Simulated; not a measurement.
# Y2CF2 MXene bilayer (AA) in a perpendicular field

What dipole does a perpendicular field induce in the Y2CF2 MXene bilayer (AA), and does the gap follow? A positive field points along +c.

Main program and level: unnamed code; plane-wave DFT, PBE-D3(BJ), built-in PAW, in the first sound run; inputs show where later runs differ.

## Step 1: Starting point

The cell holds 10 atoms: 4 F, 4 Y and 2 C. Cell: a = 3.478 Å, b = 3.478 Å, c = 56.010 Å, α = 90.0°, β = 90.0°, γ = 120.0°. Regions: layer 1: Y2CF2 MXene, 5 atoms (2 F, 2 Y and 1 C); layer 2: Y2CF2 MXene, 5 atoms (2 F, 2 Y and 1 C). Vacuum lies along c.

As a file:

```xyz
10
Lattice="3.4778 0.0000 0.0000 -1.7389 3.0118 0.0000 0.0000 0.0000 56.0097" Properties=species:S:1:pos:R:3
F     0.0000    2.0079   21.7500
Y     1.7389    1.0039   22.8302
C     0.0000    0.0000   24.2024
Y     0.0000    2.0079   25.5746
F     1.7389    1.0039   26.6548
F     0.0000    2.0079   29.3548
Y     1.7389    1.0039   30.4350
C     0.0000    0.0000   31.8072
Y     0.0000    2.0079   33.1795
F     1.7389    1.0039   34.2597
```

## Step 2: Relaxing the slab

The starting cell is a guess, so the in-plane lattice and the atoms are relaxed first, with the slab cut off from its images along the normal.

input.yaml reads:

```yaml
crystal:
  lattice:
    - [3.47776, 0.0, 0.0]
    - [-1.73888, 3.0118285083, 0.0]
    - [0.0, 0.0, 56.0096574198]
  atoms:
    - { symbol: F, position: [0.3333333333, 0.6666666667, 0.3883258888] }
    - { symbol: "Y", position: [0.6666666667, 0.3333333333, 0.4076115435] }
    - { symbol: C, position: [0.0, 0.0, 0.4321114513] }
    - { symbol: "Y", position: [0.3333333333, 0.6666666667, 0.4566113591] }
    - { symbol: F, position: [0.6666666667, 0.3333333333, 0.4758970138] }
    - { symbol: F, position: [0.3333333333, 0.6666666667, 0.5241029862] }
    - { symbol: "Y", position: [0.6666666667, 0.3333333333, 0.5433886409] }
    - { symbol: C, position: [0.0, 0.0, 0.5678885487] }
    - { symbol: "Y", position: [0.3333333333, 0.6666666667, 0.5923884565] }
    - { symbol: F, position: [0.6666666667, 0.3333333333, 0.6116741112] }
  periodic: [true, true, false]
kpoints:
  mp_grid: { grid: [12, 12, 1] }
hamiltonian:
  xc: pbe
  dispersion: d3bj
scf:
  occupations: { method: fermi_dirac, width: 0.05 }
  convergence: { dr2_threshold: 1.0e-09 }
relax:
  f_tol: 0.004
  max_steps: 90
  cell: {}
output:
  write_potential: true
  write_density: true
  volumetric_format: npy
```

Started as:

```sh
> dft run input.yaml --threads 4 --pin off --max-ram 6144MiB --backend cpu --events-out ev --progress --plain --runs-dir out
```

Numbers of over 12 decimals in the logs are rounded to 6 here.

The program printed:

```text
Warning: relax.cell: scf.convergence.dr2_threshold = 1e-9 eV is looser than the 1.97361405407e-10 eV advised for a relaxation that steers and ends on the stress (1e-10 eV for each atom of the cell: 10, times the square of relax.cell.stress_2d_tol = 0.05 N/m over 22.5 Å (the atoms' height at the walk's start and 5 Å past either face), 2.221e-2 GPa, over a crystal's default 0.05). What an SCF threshold leaves in a stress goes as its square root, and in the free energy as the threshold itself, and one threshold admits the most on a small cell: [figures from the program's tests cut] Set scf.convergence.dr2_threshold to 1.97361405407e-10 eV or tighter. [rest of the remark cut]
Engine: dft, x86_64-unknown-linux-gnu
Pseudopotentials: kind: paw
Pseudopotential: F, paw, valence charge 7, recommended cutoff 420 eV (normal), F.paw
Pseudopotential: Y, paw, valence charge 11, recommended cutoff 420 eV (normal), Y.paw
Pseudopotential: C, paw, valence charge 4, recommended cutoff 420 eV (normal), C.paw
Functional definition: PBE
  parameter kappa = 0.804
  parameter beta = 0.066725
  exchange = pbe_x(kappa = kappa, mu = beta*pi^2/3)
  correlation = pbe_c(beta = beta)
Crystal: 10 atoms, lattice volume = 586.668 Å³
Basis set: ecut = 420 eV, 11401 PW (Γ), exchange–correlation on 48×48×750 points (8 copies of the dense FFT grid, shifted against one another)
Bands: 50, of which v1, the nominal top of the filled ones, is band 40 counted from 1 (39 counted from 0)
Symmetry: 12 space group operations
Space group: P-3m1 (ITA 164), of the structure as read, at distance tolerance 8.4e-5 Å
k-points: 19 of 144
Non-local potential: F, projectors of the file, l = 0: 2, l = 1: 2, l = 2: 1
Non-local potential: Y, projectors of the file, l = 0: 3, l = 1: 2, l = 2: 2, l = 3: 1
Non-local potential: C, projectors of the file, l = 0: 2, l = 1: 2, l = 2: 1
PAW form: soft (Blöchl's): semilocal exchange-correlation on the pseudo side does not see the compensation charge
PAW one-centre angular grid: F, 110 points (default); XC on 64 Gauss nodes
PAW one-centre angular grid: Y, 590 points (default); XC on 64 Gauss nodes
PAW one-centre angular grid: C, 110 points (default); XC on 64 Gauss nodes
Initial density: superposition of atomic densities (neutral atoms: chi_scale 0, normalization atom), corrected by the library's trained network
Initial wavefunctions: pseudopotential atomic-orbital guess
Functional: x = pbe(κ = 0.804, μ = 0.219515), c = pbe(β = 0.066725)
SCF iter   1: F=—  HF=-19144.285988 eV  |F-HF|=—  |Δ(HF+E_count)|=         —  Δρ=2.61e-3  dr2=5.07e-2  ethr=1.77e-3  ⟨swp⟩=18.6  Hψ=6647  notcnv=0  defer=11
preconditioner: auto → Resta (q_TF=auto, 1.957 Å⁻¹)  ε∞=1.7  [insulator: Δε(μ)=0.958 eV  Ē_g=14.849 eV  σ=0.050 eV  W_gap=1.00  n_scr=34 (ndim 8)  ℏωp=12.3 eV  f_vac=0.732  D(μ)=0.00/eV (n_scr^D=0)  ε∞_Penn≈1.7  vacuum switching on, ρ_ref=1.6e-2 e/Å³]
SCF iter   2: F=—  HF=-19144.283497 eV  |F-HF|=—  |Δ(HF+E_count)|=   2.49e-3  Δρ=1.51e-3  dr2=5.48e-2  ethr=6.33e-5  ⟨swp⟩=4.6  Hψ=2354  notcnv=0  defer=52
SCF iter   3: F=—  HF=-19144.279429 eV  |F-HF|=—  |Δ(HF+E_count)|=   4.07e-3  Δρ=8.84e-4  dr2=2.34e-2  ethr=6.33e-5  ⟨swp⟩=3.4  Hψ=1251  notcnv=0  defer=52
SCF iter   4: F=—  HF=-19144.277543 eV  |F-HF|=—  |Δ(HF+E_count)|=   1.89e-3  Δρ=5.95e-4  dr2=3.38e-3  ethr=2.92e-5  ⟨swp⟩=2.3  Hψ=1248  notcnv=0  defer=50
SCF iter   5: F=—  HF=-19144.277137 eV  |F-HF|=—  |Δ(HF+E_count)|=   4.06e-4  Δρ=2.34e-4  dr2=3.70e-4  ethr=4.23e-6  ⟨swp⟩=3.2  Hψ=1417  notcnv=0  defer=50
SCF iter   6: F=—  HF=-19144.277132 eV  |F-HF|=—  |Δ(HF+E_count)|=   4.51e-6  Δρ=7.08e-5  dr2=2.30e-5  ethr=4.62e-7  ⟨swp⟩=3.4  Hψ=1884  notcnv=0  defer=50
SCF iter   7: F=—  HF=-19144.276884 eV  |F-HF|=—  |Δ(HF+E_count)|=   2.48e-4  Δρ=2.33e-5  dr2=2.63e-6  ethr=2.87e-8  ⟨swp⟩=3.1  Hψ=1969  notcnv=0  defer=50
SCF iter   8: F=—  HF=-19144.276827 eV  |F-HF|=—  |Δ(HF+E_count)|=   5.69e-5  Δρ=1.09e-5  dr2=5.26e-7  ethr=3.28e-9  ⟨swp⟩=3.0  Hψ=1803  notcnv=0  defer=50
SCF iter   9: F=—  HF=-19144.276827 eV  |F-HF|=—  |Δ(HF+E_count)|=   6.00e-8  Δρ=4.69e-6  dr2=9.06e-8  ethr=6.58e-10  ⟨swp⟩=3.0  Hψ=1850  notcnv=0  defer=52
SCF iter  10: F=—  HF=-19144.276827 eV  |F-HF|=—  |Δ(HF+E_count)|=   3.77e-8  Δρ=8.26e-7  dr2=3.13e-9  ethr=1.13e-10  ⟨swp⟩=3.3  Hψ=1964  notcnv=0  defer=52
SCF iter  11: F=-19144.276827 eV  HF=-19144.276827 eV  |F-HF|=1.75e-9  |Δ(HF+E_count)|=   1.26e-8  Δρ=2.01e-7  dr2=1.75e-10  ethr=1.25e-12  ⟨swp⟩=11.6  Hψ=7333  notcnv=0
SCF 1 converged in 11 iterations: F = -19144.276827 eV  dr2 = 1.75e-10
  greatest PAW one-centre occupation: 0.993 electrons in one spin orbital (limit 2), on the Y atom at site 8 (counted from 0), in its partial waves of l = 0
relax step   1: F+E_penalty+E_count = -19144.27682720 eV  Δ(F+E_penalty+E_count) = +0.000e0 eV  max|allowed force component| = 1.007e0 eV/Å  Δτ_max = 0.0000 Å  P = +14.374 N/m  Ω = 586.668 Å³  fix = [c, alpha, beta]  reactions: c +0.000 N/m  (11 SCF iters, accepted)
Crystal: 10 atoms, lattice volume = 612.492 Å³
Basis set: ecut = 420 eV, 11833 PW (Γ), exchange–correlation on 48×48×750 points (8 copies of the dense FFT grid, shifted against one another)
Initial density: handed on by an earlier stage of this run
Initial wavefunctions: those handed on with the density
iter 1 solved again at ethr=1.18e-3 eV; its pass at ethr=3.10e-3 eV (dr2=9.41e-1 eV) is discarded
SCF iter   1: F=—  HF=-19144.896768 eV  |F-HF|=—  |Δ(HF+E_count)|=         —  Δρ=7.79e-3  dr2=9.58e-1  ethr=1.18e-3  ⟨swp⟩=2.5  Hψ=5487  notcnv=0
preconditioner: auto → Resta (q_TF=auto, 1.943 Å⁻¹)  ε∞=1.7  [insulator: Δε(μ)=0.776 eV  Ē_g=14.660 eV  σ=0.050 eV  W_gap=1.00  n_scr=34 (ndim 8)  ℏωp=12.0 eV  f_vac=0.733  D(μ)=0.00/eV (n_scr^D=0)  ε∞_Penn≈1.7  vacuum switching on, ρ_ref=1.6e-2 e/Å³]
SCF iter   2: F=—  HF=-19144.743302 eV  |F-HF|=—  |Δ(HF+E_count)|=   1.53e-1  Δρ=5.17e-3  dr2=6.07e-1  ethr=1.18e-3  ⟨swp⟩=6.1  Hψ=2502  notcnv=0  defer=20
SCF iter   3: F=—  HF=-19144.662470 eV  |F-HF|=—  |Δ(HF+E_count)|=   8.08e-2  Δρ=2.32e-3  dr2=1.56e-1  ethr=7.59e-4  ⟨swp⟩=4.9  Hψ=1883  notcnv=0  defer=48
SCF iter   4: F=—  HF=-19144.644979 eV  |F-HF|=—  |Δ(HF+E_count)|=   1.75e-2  Δρ=1.38e-3  dr2=2.12e-2  ethr=1.96e-4  ⟨swp⟩=4.3  Hψ=1593  notcnv=0  defer=50
SCF iter   5: F=—  HF=-19144.641967 eV  |F-HF|=—  |Δ(HF+E_count)|=   3.01e-3  Δρ=5.92e-4  dr2=1.62e-3  ethr=2.64e-5  ⟨swp⟩=2.8  Hψ=1841  notcnv=0  defer=52
SCF iter   6: F=—  HF=-19144.642135 eV  |F-HF|=—  |Δ(HF+E_count)|=   1.68e-4  Δρ=2.26e-4  dr2=2.45e-4  ethr=2.02e-6  ⟨swp⟩=2.9  Hψ=1611  notcnv=0  defer=52
[...]
relax step  14: F+E_penalty+E_count = -19144.85311605 eV  Δ(F+E_penalty+E_count) = +2.053e-4 eV  max|allowed force component| = 2.313e-3 eV/Å  Δτ_max = 0.0106 Å  P = -0.007 N/m  Ω = 625.464 Å³  energy of the carried Pulay correction = -1.417e-3 eV  fix = [c, alpha, beta]  reactions: c -0.000 N/m  (9 SCF iters, accepted)
Basis set: ecut = 420 eV, 12007 PW (Γ), exchange–correlation on 50×50×750 points (8 copies of the dense FFT grid, shifted against one another)
iter 1 solved again at ethr=2.25e-7 eV; its pass at ethr=3.10e-3 eV (dr2=1.80e-4 eV) is discarded
SCF iter   1: F=—  HF=-19144.854801 eV  |F-HF|=—  |Δ(HF+E_count)|=         —  Δρ=1.85e-5  dr2=3.53e-7  ethr=2.25e-7  ⟨swp⟩=6.3  Hψ=10137  notcnv=0
preconditioner: auto → Resta (q_TF=auto, 1.937 Å⁻¹)  ε∞=1.6  [insulator: Δε(μ)=1.121 eV  Ē_g=14.833 eV  σ=0.050 eV  W_gap=1.00  n_scr=34 (ndim 8)  ℏωp=11.9 eV  f_vac=0.749  D(μ)=0.00/eV (n_scr^D=0)  ε∞_Penn≈1.6  vacuum switching on, ρ_ref=1.6e-2 e/Å³]
SCF iter   2: F=—  HF=-19144.854521 eV  |F-HF|=—  |Δ(HF+E_count)|=   2.80e-4  Δρ=8.57e-6  dr2=1.99e-7  ethr=4.41e-10  ⟨swp⟩=4.2  Hψ=2790  notcnv=0
SCF iter   3: F=—  HF=-19144.854542 eV  |F-HF|=—  |Δ(HF+E_count)|=   2.14e-5  Δρ=4.82e-6  dr2=4.18e-8  ethr=2.49e-10  ⟨swp⟩=2.1  Hψ=1356  notcnv=0
SCF iter   4: F=—  HF=-19144.854559 eV  |F-HF|=—  |Δ(HF+E_count)|=   1.64e-5  Δρ=2.65e-6  dr2=1.39e-7  ethr=5.23e-11  ⟨swp⟩=3.4  Hψ=1934  notcnv=0  recentre
SCF iter   5: F=—  HF=-19144.854562 eV  |F-HF|=—  |Δ(HF+E_count)|=   3.67e-6  Δρ=9.78e-7  dr2=4.25e-9  ethr=5.23e-11  ⟨swp⟩=2.7  Hψ=1447  notcnv=0
iter 6 met the thresholds in force, and the SCF goes on: an eigenvalue changes by 7.48 meV, over its tolerance of 1.06 meV (output.eigenvalues, Limitations)
SCF iter   6: F=-19144.854564 eV  HF=-19144.854564 eV  |F-HF|=1.61e-7  |Δ(HF+E_count)|=   1.96e-6  Δρ=1.82e-7  dr2=1.07e-10  ethr=1.25e-12  ⟨swp⟩=20.7  Hψ=8572  notcnv=0
iter 7 met the thresholds in force, and the SCF goes on: an eigenvalue changes by 3.46 meV, over its tolerance of 1.02 meV (output.eigenvalues, Limitations)
SCF iter   7: F=-19144.854564 eV  HF=-19144.854564 eV  |F-HF|=3.14e-8  |Δ(HF+E_count)|=   1.29e-7  Δρ=7.22e-8  dr2=1.70e-11  ethr=1.00e-12  ⟨swp⟩=11.6  Hψ=5723  notcnv=0
Mixer restart at iter 7: flushing history
SCF iter   8: F=-19144.854564 eV  HF=-19144.854564 eV  |F-HF|=5.20e-10  |Δ(HF+E_count)|=   3.15e-8  Δρ=8.85e-8  dr2=1.01e-10  ethr=1.00e-12  ⟨swp⟩=10.2  Hψ=5728  notcnv=0
SCF 15 converged in 8 iterations: F = -19144.854564 eV  dr2 = 1.01e-10
relax step  15: F+E_penalty+E_count = -19144.85456449 eV  Δ(F+E_penalty+E_count) = -1.448e-3 eV  max|allowed force component| = 2.338e-3 eV/Å  Δτ_max = 0.0000 Å  P = +0.006 N/m  Ω = 625.464 Å³  fix = [c, alpha, beta]  reactions: c +0.000 N/m  stress off target by 5.63e-3 N/m on what of the cell is left free  SCF on the basis re-selected at this cell (its energy is not comparable with the rows above)  (8 SCF iters)
basis re-selected at this cell: Δ(F+E_penalty+E_count) = -1.448e-3 eV, ΔP = +0.012 N/m vs the last step (what re-selecting the basis moved, of the pressure what is left beyond the Pulay correction that the steps carried, after the strain that the cell walked since its last selection, with what the two solves' SCF thresholds leave and, on support functions, any second-order correction that the steps lacked; it is no measure of the basis error at this ecutwfc). The dense FFT grid was sized anew with the basis: this SCF ran on 25×25×375 points, the steps before it on 24×24×375, so part of this shift can come from that change (see relax.cell in the input reference). [rest of the remark cut]
WARN: The output density's exchange-correlation potential varies sharply where the density is thin. Do not read a vacuum level from v_tot or v_xc, or from such a field of the output density. On a cell that repeats whose density bears no net charge and no dipole along the vacuum's axis use v_es (v_loc + v_h of the components); under efield.dipole_correction with no amplitude use v_es + v_field, which holds any externa [...]
SCF converged after 8 iterations
an eigenvalue changed by more than its tolerance at an iteration that met the thresholds in force, so the SCF went on 2 times, its first undamped step at iteration 7: the last check found none over its tolerance
Free energy (F): -19144.854564 eV
Harris-Foulkes:  -19144.854564 eV  (|F-HF|=5.20e-10)
Internal energy: -19144.854562 eV  (E = F + TS)
E sigma→0 (E₀):  -19144.854563 eV
Entropy (-TS):   -0.000002 eV (-0.000 meV/atom)
Fermi energy:    -3.652801 eV
--- Per-component energies (eV) ---
  E_band       = -1566.308960
  E_kinetic    = 2229.438991
  E_local      = -506383.804663  (includes V_loc(G=0)·N_el)
  E_nonlocal   = 544.810028
  E_hartree    = 251932.867790
  E_xc         = -1115.703607
  E_vxc        = -1333.752838  (∫ρ·V_xc dr)
  E_paw        = -12300.618118  (= ΣΔE_a)
  E_vpaw       = -488.742782  (= ΣTr[D̂ρ^β])
  E_aug_tail   = 0.008291  (compensation charges beyond the density's cutoff)
  E_ewald      = 245949.994077
  E_disp       = -1.847351  (pairwise vdW)
  E_smearing   = -0.000002  (= −TS)
  E_closure    = 0.000000  (closes the sum)
  Σ components = -19144.854564   (vs F -19144.854564, Δ=0.00e0)
--- Forces (eV/Å), atoms counted from 1 ---
  atom   1  F     -0.00000000    -0.00000000     0.00071048
  atom   2  Y      0.00000000    -0.00000000     0.00233782
  atom   3  C      0.00000000    -0.00000000    -0.00091368
  atom   4  Y     -0.00000000     0.00000000     0.00229165
  atom   5  F      0.00000000     0.00000000    -0.00121769
  atom   6  F      0.00000000    -0.00000000     0.00121769
  atom   7  Y      0.00000000    -0.00000000    -0.00229165
  atom   8  C     -0.00000000     0.00000000     0.00091368
  atom   9  Y      0.00000000     0.00000000    -0.00233782
  atom  10  F      0.00000000     0.00000000    -0.00071048
  max |Σ_I F_I| component: 5.78e-19 eV/Å
--- 2D stress c σ (N/m, compression-positive) ---
        0.005630       0.000000       0.000000
        0.000000       0.005630      -0.000000
        0.000000      -0.000000       0.000000
  P = ½ c Tr σ = 0.0056 N/m
--- Band table (eV; the first three rows and the last of 19) ---
  k-point 0: bands = [... 36 lower, -4.2502, -4.2502, -4.2497, -4.2497, -1.4130, -1.3904, -1.1444, -1.1444, ... 6 higher]
  k-point 1: bands = [... 36 lower, -4.4695, -4.4264, -4.2888, -4.2642, -1.4429, -1.4096, -1.2336, -1.1737, ... 6 higher]
  k-point 2: bands = [... 36 lower, -4.9090, -4.8228, -4.3514, -4.3173, -1.8736, -1.7809, -1.1536, -1.0326, ... 6 higher]
  k-point 18: bands = [... 36 lower, -5.3938, -5.3938, -4.8331, -4.8051, -1.4041, -1.1867, -0.3831, -0.3831, ... 6 higher]
  the weakly bound empty levels are not read free of the cell's end (no_gap_told)
--- Relaxed structure (13 steps of the walk, 12 accepted, 2 SCFs on fresh bases) ---
  F+E_penalty+E_count = -19144.85456449 eV   max|allowed force component| = 2.338e-3 eV/Å   (the final SCF, on the basis selected at the relaxed cell)
  cell:  # Å, volume = 625.4642 Å³
    - [3.590909, 0, 0]
    - [-1.795455, 3.109819, 0]
    - [0, 0, 56.0096574198]
  atoms:
    - { symbol: F, position: [0.333333, 0.666667, 0.396824] }
    - { symbol: Y, position: [0.666667, 0.333333, 0.417534] }
    - { symbol: C, position: [3.3734668688427265e-18, 6.746933737685445e-18, 0.441915] }
    - { symbol: Y, position: [0.333333, 0.666667, 0.466199] }
    - { symbol: F, position: [0.666667, 0.333333, 0.486291] }
    - { symbol: F, position: [0.333333, 0.666667, 0.513709] }
    - { symbol: Y, position: [0.666667, 0.333333, 0.533801] }
    - { symbol: C, position: [-3.3734668688427188e-18, -6.746933737685445e-18, 0.558085] }
    - { symbol: Y, position: [0.333333, 0.666667, 0.582466] }
    - { symbol: F, position: [0.666667, 0.333333, 0.603176] }
```

Run time: 2.2 min. Hardware: 4 threads of Intel Xeon 6975P-C (Granite Rapids), shared host; peak memory 1.6 GiB; 8.6 min of CPU time.

Relaxation path:

| step | energy less that of the first step (eV) | largest force component (eV/Å) | volume (Å³) |
| --- | --- | --- | --- |
| 1 | 0.0000 | 1.0071 | 586.67 |
| 2 | -0.3653 | 0.3532 | 612.49 |
| 3 | -0.3570 | 0.7654 | 622.35 |
| 4 | -0.4114 | 0.0630 | 612.29 |
| 5 | -0.4498 | 0.1061 | 612.15 |
| 6 | -0.5068 | 0.0988 | 613.90 |
| 7 | -0.5372 | 0.1453 | 618.78 |
| 8 | -0.5418 | 0.0782 | 621.26 |
| 9 | -0.5416 | 0.1267 | 623.81 |
| 10 | -0.5428 | 0.0457 | 623.50 |
| 11 | -0.5435 | 0.0017 | 622.99 |
| 12* | -0.5768 | 0.0017 | 622.99 |
| 13 | -0.5765 | 0.0174 | 624.64 |
| 14 | -0.5763 | 0.0023 | 625.46 |
| 15* | -0.5777 | 0.0023 | 625.46 |

Relaxation steps marked * repeat the geometry before them on a plane-wave basis chosen anew for their cell, so energy and pressure can jump there. Relaxation step 3 was tried and not accepted.

Forces are held to the 12 operations that the run works with; a distortion that breaks them can't arise in this run.

| cell as run | before | after | change |
| --- | --- | --- | --- |
| a (Å) | 3.478 | 3.591 | +3.3 % |
| b (Å) | 3.478 | 3.591 | +3.3 % |

The atoms that moved most (Å, along periodic axes as changes of fractional coordinates times the final cell, across vacuum about the mean position):

| atom | dx | dy | dz | length |
| --- | --- | --- | --- | --- |
| F6 | 0.000 | 0.000 | -0.582 | 0.582 |
| F5 | 0.000 | 0.000 | 0.582 | 0.582 |
| Y2 | 0.000 | 0.000 | 0.556 | 0.556 |
| Y9 | 0.000 | 0.000 | -0.556 | 0.556 |
| C8 | 0.000 | 0.000 | -0.549 | 0.549 |
| C3 | 0.000 | 0.000 | 0.549 | 0.549 |
| Y4 | 0.000 | 0.000 | 0.537 | 0.537 |
| Y7 | 0.000 | 0.000 | -0.537 | 0.537 |

The relaxed structure:

```cif
data_structure
_symmetry_space_group_name_H-M 'P 1'
_symmetry_Int_Tables_number 1
_cell_length_a 3.5909
_cell_length_b 3.5909
_cell_length_c 56.0097
_cell_angle_alpha 90.000
_cell_angle_beta 90.000
_cell_angle_gamma 120.000
_cell_volume 625.46
loop_
_atom_site_label
_atom_site_type_symbol
_atom_site_fract_x
_atom_site_fract_y
_atom_site_fract_z
_atom_site_occupancy
F1 F 0.33333 0.66667 0.39682 1
Y2 Y 0.66667 0.33333 0.41753 1
C3 C 0.00000 0.00000 0.44192 1
Y4 Y 0.33333 0.66667 0.46620 1
F5 F 0.66667 0.33333 0.48629 1
F6 F 0.33333 0.66667 0.51371 1
Y7 Y 0.66667 0.33333 0.53380 1
C8 C 0.00000 0.00000 0.55808 1
Y9 Y 0.33333 0.66667 0.58247 1
F10 F 0.66667 0.33333 0.60318 1
```

The lattice constant a goes from 3.478 to 3.591 Å.

(Continued in part 2 of 4.)

[Logs are printed without paths, hosts, clocks, repeated set-up lines and the standing remarks that a program may print on its own settings, such as how far it seeks lower states.]

[Hosts, paths, dates, database ids (printed as entryN), source tags and the programs' standing remarks are cut or masked in the printed files.]

[Maps of the electrostatic potential energy from the program leave out the sawtooth potential of an applied field or a dipole correction, so their vacuum need not be flat; planar profiles and work functions include it.]
